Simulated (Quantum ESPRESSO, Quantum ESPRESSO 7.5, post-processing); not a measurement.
**From contact to tunnelling: MgO(001) barriers between NbN(100) leads**

How fast does transmission decay with width? The series: MgO(001) barriers between NbN(100) leads.

Main program and level: Quantum ESPRESSO 7.5; plane-wave DFT, PBE, PseudoDojo norm-conserving pseudopotentials.

This is a report of a sequence of runs, with most program output left out.

## Step 1: The structure

The cell holds 28 atoms: 13 Nb, 13 N, 1 Mg and 1 O. Its edges and angles: a = 3.125 Å, b = 3.125 Å, c = 30.709 Å, α = 90.0°, β = 90.0°, γ = 90.0°. It derives from MgO. Regions: left lead, 12 atoms (6 Nb and 6 N); channel, 4 atoms (1 Mg, 1 O, 1 Nb and 1 N); right lead, 12 atoms (6 Nb and 6 N). The structure is stacked along c, and the current runs across the ab planes.

## Step 2: Ground state, 1 layer

One periodic cell holds a stretch of lead, the junction and more lead; the atoms stay as built.

j0.scf.in

```
&control
  prefix = 'j0.scf'
  outdir = './out'
  pseudo_dir = './pseudo'
  calculation = 'scf'
  tprnfor = .true.
/
&system
  ibrav = 0
  nat = 28
  ntyp = 4
  ecutwfc = 76
  ecutrho = 304
  occupations = 'smearing'
  smearing = 'mv'
  degauss = 0.01
/
&electrons
  conv_thr = 1e-07
  mixing_beta = 0.25
  electron_maxstep = 120
  mixing_mode = 'local-TF'
/
ATOMIC_SPECIES
  Nb  92.9064  Nb.dojo-sr-pbe-0.4.1-standard.upf
  N   14.0070  N.dojo-sr-pbe-0.4.1-standard.upf
  Mg  24.3050  Mg.dojo-sr-pbe-0.4.1-standard.upf
  O   15.9990  O.dojo-sr-pbe-0.4.1-standard.upf
CELL_PARAMETERS angstrom
  3.12541197284454 0.00000000000000 0.00000000000000
  0.00000000000000 3.12541197284454 0.00000000000000
  0.00000000000000 0.00000000000000 30.70858295284699
ATOMIC_POSITIONS crystal
  Nb  0.000000000000 0.000000000000 0.000000000000
  N   0.500000000000 0.500000000000 0.000000000000
  Nb  0.500000000000 0.500000000000 0.071966850551
  N   0.000000000000 0.000000000000 0.071966850551
  Nb  0.000000000000 0.000000000000 0.143933701102
  N   0.500000000000 0.500000000000 0.143933701102
  Nb  0.500000000000 0.500000000000 0.215900551653
  N   0.000000000000 0.000000000000 0.215900551653
[... 16 atom lines left out ...]
  Nb  0.000000000000 0.000000000000 0.856066298898
  N   0.500000000000 0.500000000000 0.856066298898
  Nb  0.500000000000 0.500000000000 0.928033149449
  N   0.000000000000 0.000000000000 0.928033149449
K_POINTS automatic
  8 8 1 0 0 0
```

Started as:

```console
$ OMP_NUM_THREADS=1 mpirun -n 8 pw.x -nk 4 -in j0.scf.in > j0.scf.out
```

The job ended after 12 min (8 MPI ranks of Arm Neoverse N1, shared host; peak memory 3 GiB; 1.6 h of CPU time).

This step gave:

- free energy: -27796.7261 eV
- Fermi energy: 19.88 eV

The run needed 18 iterations to bring the estimated error under 1e-07 Ry; the largest force on any atom, held or free, is 3.02 eV/Å.

## Step 3: The open system, 1 layer

prefixt takes both regions from one run: the lead from 0 to bdl, the scattering region from bdl to bds (units of alat). ikind = 1 puts the same lead on both sides. The program's T_tot counts both spins in a run without spin; the tables below give T per spin.

j0.cond.in

```
&inputcond
  outdir = './out'
  prefixt = 'j0.scf'
  tran_file = 'j0.cond.dat'
  bdl = 1.4142135624
  bds = 9.8254512419
  ikind = 1
  ewind = 4.0
  epsproj = 1e-05
  nz1 = 7
  energy0 = 0.4
  denergy = -0.4
/
15
  0.00000000 0.00000000 0.01562500
  0.00000000 0.12500000 0.06250000
  0.00000000 0.25000000 0.06250000
  0.00000000 0.37500000 0.06250000
  0.00000000 0.50000000 0.03125000
  0.12500000 0.12500000 0.06250000
  0.12500000 0.25000000 0.12500000
  0.12500000 0.37500000 0.12500000
  0.12500000 0.50000000 0.06250000
  0.25000000 0.25000000 0.06250000
  0.25000000 0.37500000 0.12500000
  0.25000000 0.50000000 0.06250000
  0.37500000 0.37500000 0.06250000
  0.37500000 0.50000000 0.06250000
  0.50000000 0.50000000 0.01562500
3
```

Started as:

```console
$ OMP_NUM_THREADS=1 mpirun -n 8 pwcond.x -in j0.cond.in > j0.cond.out
```

Run time: 2.8 min. Hardware: 8 MPI ranks; peak memory 0.68 GiB; 22 min of CPU time.

This step gave:

* lead channels at the Fermi level, one spin: 1.906
* transmission at the Fermi level, one spin: 0.5087
* conductance: 0.5087 G₀

Per spin; mean over the k mesh across the current. The open channels, zone mean by energy, zero at the Fermi level:

| energy (eV) | open channels, zone mean |
| --- | --- |
| -0.400 | 1.5 |
| 0.000 | 1.91 |
| 0.400 | 2.16 |

Per spin; mean over the k mesh across the current. Table of transmission, zone mean by energy, zero at the Fermi level:

| energy (eV) | transmission, zone mean |
| --- | --- |
| -0.400 | 0.395 |
| 0.000 | 0.509 |
| 0.400 | 0.674 |

At 0.000 eV; k in fractions of b1, b2. Transmission by k point:

| k1 | k2 | weight | t | channels |
| --- | --- | --- | --- | --- |
| 0 | 0 | 0.01562 | 1.073 | 4 |
| 0 | 0.125 | 0.0625 | 0.5291 | 2 |
| 0 | 0.25 | 0.0625 | 0.3843 | 2 |
| 0 | 0.375 | 0.0625 | 0.57 | 3 |
| 0 | 0.5 | 0.03125 | 0 | 0 |
| 0.125 | 0.125 | 0.0625 | 0.4993 | 2 |
| 0.125 | 0.25 | 0.125 | 0.4113 | 2 |
| 0.125 | 0.375 | 0.125 | 0.6583 | 2 |
| 0.125 | 0.5 | 0.0625 | 0.5542 | 2 |
| 0.25 | 0.25 | 0.0625 | 0.3126 | 3 |
| 0.25 | 0.375 | 0.125 | 0.7016 | 2 |
| 0.25 | 0.5 | 0.0625 | 0.9283 | 2 |
| 0.375 | 0.375 | 0.0625 | 0.3473 | 1 |
| 0.375 | 0.5 | 0.0625 | 0 | 0 |
| 0.5 | 0.5 | 0.01562 | 0.8162 | 2 |

The run is unpolarised; a magnetic state was not tried, may lie lower and would change T.

## Step 4: SCF with pw.x, 2 layers

System of this step: 2 layers of MgO(001) between NbN(100) leads. The cell holds 28 atoms: 12 Nb, 12 N, 2 Mg and 2 O. Its edges and angles: a = 3.125 Å, b = 3.125 Å, c = 30.477 Å, α = 90.0°, β = 90.0°, γ = 90.0°. It derives from MgO. Regions: left lead, 12 atoms (6 Nb and 6 N); channel, 4 atoms (2 Mg and 2 O); right lead, 12 atoms (6 Nb and 6 N). The structure is stacked along c, and the current runs across the ab planes.

j1.scf.in

```
&control
  prefix = 'j1.scf'
  outdir = './out'
  pseudo_dir = './pseudo'
  calculation = 'scf'
  tprnfor = .true.
/
&system
  ibrav = 0
  nat = 28
  ntyp = 4
  ecutwfc = 76
  ecutrho = 304
  occupations = 'smearing'
  smearing = 'mv'
  degauss = 0.01
/
&electrons
  conv_thr = 1e-07
  mixing_beta = 0.25
  electron_maxstep = 120
  mixing_mode = 'local-TF'
/
ATOMIC_SPECIES
  Nb  92.9064  Nb.dojo-sr-pbe-0.4.1-standard.upf
  N   14.0070  N.dojo-sr-pbe-0.4.1-standard.upf
  Mg  24.3050  Mg.dojo-sr-pbe-0.4.1-standard.upf
  O   15.9990  O.dojo-sr-pbe-0.4.1-standard.upf
CELL_PARAMETERS angstrom
  3.12541197284454 0.00000000000000 0.00000000000000
  0.00000000000000 3.12541197284454 0.00000000000000
  0.00000000000000 0.00000000000000 30.47716590569399
ATOMIC_POSITIONS crystal
  Nb  0.000000000000 0.000000000000 0.000000000000
  N   0.500000000000 0.500000000000 0.000000000000
  Nb  0.500000000000 0.500000000000 0.072513304119
  N   0.000000000000 0.000000000000 0.072513304119
  Nb  0.000000000000 0.000000000000 0.145026608238
  N   0.500000000000 0.500000000000 0.145026608238
  Nb  0.500000000000 0.500000000000 0.217539912357
  N   0.000000000000 0.000000000000 0.217539912357
[... 16 atom lines left out ...]
  Nb  0.000000000000 0.000000000000 0.854973391762
  N   0.500000000000 0.500000000000 0.854973391762
  Nb  0.500000000000 0.500000000000 0.927486695881
  N   0.000000000000 0.000000000000 0.927486695881
K_POINTS automatic
  8 8 1 0 0 0
```

Started as:

```console
$ OMP_NUM_THREADS=1 mpirun -n 8 pw.x -nk 4 -in j1.scf.in > j1.scf.out
```

Run time: 11 min. Hardware: 8 MPI ranks; peak memory 3 GiB; 88 min of CPU time.

This step gave:

```
free energy  : -27886.8712 eV
Fermi energy : 19.37 eV
```

## Step 5: Transmission with pwcond.x, 2 layers

j1.cond.in, as its differences from j0.cond.in of step 3:

```diff
@@ -2,6 +2,6 @@
   outdir = './out'
-  prefixt = 'j0.scf'
-  tran_file = 'j0.cond.dat'
+  prefixt = 'j1.scf'
+  tran_file = 'j1.cond.dat'
   bdl = 1.4142135624
-  bds = 9.8254512419
+  bds = 9.7514075504
   ikind = 1
```

Started as:

```console
$ OMP_NUM_THREADS=1 mpirun -n 8 pwcond.x -in j1.cond.in > j1.cond.out
```

The job ended after 2.7 min (8 MPI ranks; peak memory 0.67 GiB).

Numbers from this step:

* transmission at the Fermi level, one spin: 0.04059
* conductance: 0.04059 G₀

Per spin; mean over the k mesh across the current. Table of transmission, zone mean by energy, zero at the Fermi level:

| energy (eV) | transmission, zone mean |
| --- | --- |
| -0.400 | 0.0222 |
| 0.000 | 0.0406 |
| 0.400 | 0.130 |

The run is unpolarised; a magnetic state was not tried, may lie lower and would change T.

T goes from 0.509 to 0.0406, a factor of 13.

## Step 6: Self-consistent run, 3 layers

System of this step: 3 layers of MgO(001) between NbN(100) leads. The cell holds 32 atoms: 13 Nb, 13 N, 3 Mg and 3 O. Cell: a = 3.125 Å, b = 3.125 Å, c = 34.666 Å, α = 90.0°, β = 90.0°, γ = 90.0°. It derives from MgO. Regions: left lead, 12 atoms (6 Nb and 6 N); channel, 8 atoms (3 Mg, 3 O, 1 Nb and 1 N); right lead, 12 atoms (6 Nb and 6 N). The structure is stacked along c, and the current runs across the ab planes.

j2.scf.in

```
&control
  prefix = 'j2.scf'
  outdir = './out'
  pseudo_dir = './pseudo'
  calculation = 'scf'
  tprnfor = .true.
/
&system
  ibrav = 0
  nat = 32
  ntyp = 4
  ecutwfc = 76
  ecutrho = 304
  occupations = 'smearing'
  smearing = 'mv'
  degauss = 0.01
/
&electrons
  conv_thr = 1e-07
  mixing_beta = 0.25
  electron_maxstep = 120
  mixing_mode = 'local-TF'
/
ATOMIC_SPECIES
  Nb  92.9064  Nb.dojo-sr-pbe-0.4.1-standard.upf
  N   14.0070  N.dojo-sr-pbe-0.4.1-standard.upf
  Mg  24.3050  Mg.dojo-sr-pbe-0.4.1-standard.upf
  O   15.9990  O.dojo-sr-pbe-0.4.1-standard.upf
CELL_PARAMETERS angstrom
  3.12541197284454 0.00000000000000 0.00000000000000
  0.00000000000000 3.12541197284454 0.00000000000000
  0.00000000000000 0.00000000000000 34.66574885854098
ATOMIC_POSITIONS crystal
  Nb  0.000000000000 0.000000000000 0.000000000000
  N   0.500000000000 0.500000000000 0.000000000000
  Nb  0.500000000000 0.500000000000 0.063751687841
  N   0.000000000000 0.000000000000 0.063751687841
  Nb  0.000000000000 0.000000000000 0.127503375682
  N   0.500000000000 0.500000000000 0.127503375682
  Nb  0.500000000000 0.500000000000 0.191255063523
  N   0.000000000000 0.000000000000 0.191255063523
[... 20 atom lines left out ...]
  Nb  0.000000000000 0.000000000000 0.872496624318
  N   0.500000000000 0.500000000000 0.872496624318
  Nb  0.500000000000 0.500000000000 0.936248312159
  N   0.000000000000 0.000000000000 0.936248312159
K_POINTS automatic
  8 8 1 0 0 0
```

Started as:

```console
$ OMP_NUM_THREADS=1 mpirun -n 8 pw.x -nk 4 -in j2.scf.in > j2.scf.out
```

Elapsed: 17 min, on 8 MPI ranks; peak memory 3.8 GiB.

Read from the output:

- free energy: -31935.3171 eV
- Fermi energy: 19.06 eV

## Step 7: The open system, 3 layers

j2.cond.in, as its differences from j1.cond.in of step 5:

```diff
@@ -2,6 +2,6 @@
   outdir = './out'
-  prefixt = 'j1.scf'
-  tran_file = 'j1.cond.dat'
+  prefixt = 'j2.scf'
+  tran_file = 'j2.cond.dat'
   bdl = 1.4142135624
-  bds = 9.7514075504
+  bds = 11.0915774180
   ikind = 1
```

Started as:

```console
$ OMP_NUM_THREADS=1 mpirun -n 8 pwcond.x -in j2.cond.in > j2.cond.out
```

Run time: 3.6 min. Hardware: 8 MPI ranks; peak memory 0.73 GiB; 27 min of CPU time.

Numbers from this step:

| Item | Value |
| --- | --- |
| lead channels at the Fermi level, one spin | 1.969 |
| transmission at the Fermi level, one spin | 0.02105 |
| conductance | 0.02105 G₀ |

Per spin; mean over the k mesh across the current. Table of transmission, zone mean by energy, zero at the Fermi level:

| energy (eV) | transmission, zone mean |
| --- | --- |
| -0.400 | 0.00373 |
| 0.000 | 0.0211 |
| 0.400 | 0.0948 |

At 0.000 eV; k in fractions of b1, b2. Transmission by k point:

| k1 | k2 | weight | t | channels |
| --- | --- | --- | --- | --- |
| 0 | 0 | 0.01562 | 0.9967 | 4 |
| 0 | 0.125 | 0.0625 | 0.02765 | 2 |
| 0 | 0.25 | 0.0625 | 0.01719 | 2 |
| 0 | 0.375 | 0.0625 | 0.01837 | 3 |
| 0 | 0.5 | 0.03125 | 0 | 0 |
| 0.125 | 0.125 | 0.0625 | 0.009223 | 2 |
| 0.125 | 0.25 | 0.125 | 8.38e-4 | 2 |
| 0.125 | 0.375 | 0.125 | 3.40e-4 | 2 |
| 0.125 | 0.5 | 0.0625 | 0.001911 | 2 |
| 0.25 | 0.25 | 0.0625 | 0.001265 | 3 |
| 0.25 | 0.375 | 0.125 | 0.00175 | 2 |
| 0.25 | 0.5 | 0.0625 | 0.00115 | 2 |
| 0.375 | 0.375 | 0.0625 | 0.003359 | 2 |
| 0.375 | 0.5 | 0.0625 | 0 | 0 |
| 0.5 | 0.5 | 0.01562 | 0.006745 | 2 |

The run is unpolarised; a magnetic state was not tried, may lie lower and would change T.

T goes from 0.0406 to 0.0211, a factor of 1.9.

## Step 8: SCF with pw.x, 4 layers

System of this step: 4 layers of MgO(001) between NbN(100) leads. The cell holds 32 atoms: 12 Nb, 12 N, 4 Mg and 4 O. Its edges and angles: a = 3.125 Å, b = 3.125 Å, c = 34.434 Å, α = 90.0°, β = 90.0°, γ = 90.0°. It derives from MgO. Regions: left lead, 12 atoms (6 Nb and 6 N); channel, 8 atoms (4 Mg and 4 O); right lead, 12 atoms (6 Nb and 6 N). The structure is stacked along c, and the current runs across the ab planes.

j3.scf.in

```
&control
  prefix = 'j3.scf'
  outdir = './out'
  pseudo_dir = './pseudo'
  calculation = 'scf'
  tprnfor = .true.
/
&system
  ibrav = 0
  nat = 32
  ntyp = 4
  ecutwfc = 76
  ecutrho = 304
  occupations = 'smearing'
  smearing = 'mv'
  degauss = 0.01
/
&electrons
  conv_thr = 1e-07
  mixing_beta = 0.25
  electron_maxstep = 120
  mixing_mode = 'local-TF'
/
ATOMIC_SPECIES
  Nb  92.9064  Nb.dojo-sr-pbe-0.4.1-standard.upf
  N   14.0070  N.dojo-sr-pbe-0.4.1-standard.upf
  Mg  24.3050  Mg.dojo-sr-pbe-0.4.1-standard.upf
  O   15.9990  O.dojo-sr-pbe-0.4.1-standard.upf
CELL_PARAMETERS angstrom
  3.12541197284454 0.00000000000000 0.00000000000000
  0.00000000000000 3.12541197284454 0.00000000000000
  0.00000000000000 0.00000000000000 34.43433181138797
ATOMIC_POSITIONS crystal
  Nb  0.000000000000 0.000000000000 0.000000000000
  N   0.500000000000 0.500000000000 0.000000000000
  Nb  0.500000000000 0.500000000000 0.064180133133
  N   0.000000000000 0.000000000000 0.064180133133
  Nb  0.000000000000 0.000000000000 0.128360266266
  N   0.500000000000 0.500000000000 0.128360266266
  Nb  0.500000000000 0.500000000000 0.192540399399
  N   0.000000000000 0.000000000000 0.192540399399
[... 20 atom lines left out ...]
  Nb  0.000000000000 0.000000000000 0.871639733734
  N   0.500000000000 0.500000000000 0.871639733734
  Nb  0.500000000000 0.500000000000 0.935819866867
  N   0.000000000000 0.000000000000 0.935819866867
K_POINTS automatic
  8 8 1 0 0 0
```

Started as:

```console
$ OMP_NUM_THREADS=1 mpirun -n 8 pw.x -nk 4 -in j3.scf.in > j3.scf.out
```

It took 19 min on 8 MPI ranks; peak memory 3.7 GiB; 2.4 h of CPU time.

Numbers from this step:

| Item | Value |
| --- | --- |
| free energy | -32025.5919 eV |
| Fermi energy | 18.58 eV |

## Step 9: Transmission with pwcond.x, 4 layers

j3.cond.in, as its differences from j2.cond.in of step 7:

```diff
@@ -2,6 +2,6 @@
   outdir = './out'
-  prefixt = 'j2.scf'
-  tran_file = 'j2.cond.dat'
+  prefixt = 'j3.scf'
+  tran_file = 'j3.cond.dat'
   bdl = 1.4142135624
-  bds = 11.0915774180
+  bds = 11.0175337233
   ikind = 1
```

Started as:

```console
$ OMP_NUM_THREADS=1 mpirun -n 8 pwcond.x -in j3.cond.in > j3.cond.out
```

Wall time 3.4 min (8 MPI ranks); peak memory 0.73 GiB.

Numbers from this step:

| Property | Result |
| --- | --- |
| transmission at the Fermi level, one spin | 0.01367 |
| conductance | 0.01367 G₀ |

Per spin; mean over the k mesh across the current. The transmission, zone mean by energy, zero at the Fermi level:

| energy (eV) | transmission, zone mean |
| --- | --- |
| -0.400 | 6.0e-4 |
| 0.000 | 0.0137 |
| 0.400 | 0.0770 |

The run is unpolarised; a magnetic state was not tried, may lie lower and would change T.

T goes from 0.0211 to 0.0137, a factor of 1.5.

## Step 10: Ground state, 5 layers

System of this step: 5 layers of MgO(001) between NbN(100) leads. The cell holds 36 atoms: 13 Nb, 13 N, 5 Mg and 5 O. Cell: a = 3.125 Å, b = 3.125 Å, c = 38.623 Å, α = 90.0°, β = 90.0°, γ = 90.0°. It derives from MgO. Regions: left lead, 12 atoms (6 Nb and 6 N); channel, 12 atoms (5 Mg, 5 O, 1 Nb and 1 N); right lead, 12 atoms (6 Nb and 6 N). The structure is stacked along c, and the current runs across the ab planes.

j4.scf.in

```
&control
  prefix = 'j4.scf'
  outdir = './out'
  pseudo_dir = './pseudo'
  calculation = 'scf'
  tprnfor = .true.
/
&system
  ibrav = 0
  nat = 36
  ntyp = 4
  ecutwfc = 76
  ecutrho = 304
  occupations = 'smearing'
  smearing = 'mv'
  degauss = 0.01
/
&electrons
  conv_thr = 1e-07
  mixing_beta = 0.25
  electron_maxstep = 120
  mixing_mode = 'local-TF'
/
ATOMIC_SPECIES
  Nb  92.9064  Nb.dojo-sr-pbe-0.4.1-standard.upf
  N   14.0070  N.dojo-sr-pbe-0.4.1-standard.upf
  Mg  24.3050  Mg.dojo-sr-pbe-0.4.1-standard.upf
  O   15.9990  O.dojo-sr-pbe-0.4.1-standard.upf
CELL_PARAMETERS angstrom
  3.12541197284454 0.00000000000000 0.00000000000000
  0.00000000000000 3.12541197284454 0.00000000000000
  0.00000000000000 0.00000000000000 38.62291476423496
ATOMIC_POSITIONS crystal
  Nb  0.000000000000 0.000000000000 0.000000000000
  N   0.500000000000 0.500000000000 0.000000000000
  Nb  0.500000000000 0.500000000000 0.057219917593
  N   0.000000000000 0.000000000000 0.057219917593
  Nb  0.000000000000 0.000000000000 0.114439835185
  N   0.500000000000 0.500000000000 0.114439835185
  Nb  0.500000000000 0.500000000000 0.171659752778
  N   0.000000000000 0.000000000000 0.171659752778
[... 24 atom lines left out ...]
  Nb  0.000000000000 0.000000000000 0.885560164815
  N   0.500000000000 0.500000000000 0.885560164815
  Nb  0.500000000000 0.500000000000 0.942780082407
  N   0.000000000000 0.000000000000 0.942780082407
K_POINTS automatic
  8 8 1 0 0 0
```

Started as:

```console
$ OMP_NUM_THREADS=1 mpirun -n 8 pw.x -nk 4 -in j4.scf.in > j4.scf.out
```

It took 27 min on 8 MPI ranks; peak memory 4.5 GiB; 3.4 h of CPU time.

Read from the output:

- free energy: -36074.0227 eV
- Fermi energy: 18.38 eV

## Step 11: The open system, 5 layers

j4.cond.in, as its differences from j3.cond.in of step 9:

```diff
@@ -2,6 +2,6 @@
   outdir = './out'
-  prefixt = 'j3.scf'
-  tran_file = 'j3.cond.dat'
+  prefixt = 'j4.scf'
+  tran_file = 'j4.cond.dat'
   bdl = 1.4142135624
-  bds = 11.0175337233
+  bds = 12.3577035909
   ikind = 1
```

Started as:

```console
$ OMP_NUM_THREADS=1 mpirun -n 8 pwcond.x -in j4.cond.in > j4.cond.out
```

The job ended after 4.1 min (8 MPI ranks; peak memory 0.77 GiB).

Read from the output:

- transmission at the Fermi level, one spin: 0.008636
- conductance: 0.008636 G₀

Per spin; mean over the k mesh across the current. The transmission, zone mean by energy, zero at the Fermi level:

| energy (eV) | transmission, zone mean |
| --- | --- |
| -0.400 | 1.4e-4 |
| 0.000 | 0.00864 |
| 0.400 | 0.0707 |

The run is unpolarised; a magnetic state was not tried, may lie lower and would change T.

T goes from 0.0137 to 0.00864, a factor of 1.6.

## Step 12: The series side by side

All levels:

| level | T by pwcond | lead channels | CPU time (s) |
| --- | --- | --- | --- |
| 1 | 0.5087 | 1.906 | 6952 |
| 2 | 0.04059 | 1.906 | 6571 |
| 3 | 0.02105 | 1.969 | 9885 |
| 4 | 0.01367 | 1.969 | 10096 |
| 5 | 0.008636 | 1.969 | 14212 |

## Step 13: The arithmetic

For the narrowest barrier, the Landauer sum over the mesh, Σ w T = 0.1250 × 0.702 + 0.1250 × 0.658 + 0.0625 × 0.928 + … = 0.5087.

G = 0.509 × 77.48 µS = 39.4 µS a cell. Times the area of 9.768 Å², the resistance-area product is A/G = 2.48 fΩ m², the leads' contact resistance included.

## Step 14: Outcome

```json
{
  "conductance a cell at 1 layer": "0.509 G₀",
  "conductance a cell at 2 layers": "0.0406 G₀",
  "conductance a cell at 3 layers": "0.0211 G₀",
  "conductance a cell at 4 layers": "0.0137 G₀",
  "conductance a cell at 5 layers": "0.00864 G₀",
  "fall of ln T per layer over the last interval": "0.46"
}
```

The conductance goes from 0.509 G₀ at 1 layer to 0.00864 G₀ at 5 layers (PBE, PseudoDojo norm-conserving). Interval by interval ln T falls by 2.53, 0.66, 0.43 and 0.46 per layer. Over the last interval each layer cuts T by a factor of 1.6. Points with over 2.5 times the mean carry up to 93 % of T, so the means lean on few points, and the mesh was not tested. The geometries are as built, not relaxed, and the leads are short. A semilocal barrier gap is too small, so real barriers mostly pass less.

[Logs are printed without paths, hosts, clocks, repeated set-up lines and the standing remarks that a program may print on its own settings, such as how far it seeks lower states.]

[Hosts, paths, dates, database ids (printed as entryN), source tags and the programs' standing remarks are cut or masked in the printed files.]

[Maps of the electrostatic potential energy from the unnamed code leave out the sawtooth potential of an applied field or a dipole correction, so their vacuum need not be flat; planar profiles and work functions include it.]
